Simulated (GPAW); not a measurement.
Entries from a set of simulations; values are calculated unless marked as measured.

```json
{"subject": "TaSi2N4 monolayer: simulated STM images", "lattice_ang": [[2.9396, 0.0, 0.0], [-1.4698, 2.5457, 0.0], [0.0, 0.0, 23.1008]], "atoms": [["N", 0.0, 0.0, 0.3463], ["Si", 0.3333, 0.6667, 0.3688], ["N", 0.3333, 0.6667, 0.445], ["Ta", 1.0, 1.0, 0.5], ["N", 0.3333, 0.6667, 0.555], ["Si", 0.3333, 0.6667, 0.6312], ["N", 1.0, 1.0, 0.6537]], "method": "GPAW, PAW setups; slab in vacuum (and 1 further level or step)", "program": "GPAW 26.7.0", "settings_of_one_run": "mode pw, cutoff 500 eV, PBE, k mesh (12, 12), fermi-dirac smearing, smearing width 0.05 eV, nbands 200, dipole on, probe 5.8 Å, height 3 Å, vac 8 Å, STM (-2, -1, 1.5) V, collinear spin, starting moments 0 0 0 1 0 0 0 μB", "cost": "3 runs, 63 min in all on 1 thread of Arm Neoverse V1, shared host (the runs of this entry)", "notes": "The images are of Tersoff-Hamann type: an s-wave tip, no tip-sample forces, heights closer than in a microscope. One magnetic start was tried; another order may lie lower. The layer’s cell and atoms come from the relaxation; spin-orbit coupling and temperature are left out.", "results": {"work_function_upper_and_lower_face": "5.408 and 5.398 eV", "dipole_along_the_normal": "-4.7e-4 e Å", "corrugation_at_minus_2_v": "0.445 Å", "corrugation_at_minus_1_v": "0.379 Å", "corrugation_at_1p5_v": "0.166 Å as printed, 0.14 Å or less without short-wave noise"}}
```

[Logs are printed without paths, hosts, clocks, repeated set-up lines and the standing remarks that a program may print on its own settings, such as how far it seeks lower states.]

[Hosts, paths, dates, database ids (printed as entryN), source tags and the programs' standing remarks are cut or masked in the printed files.]
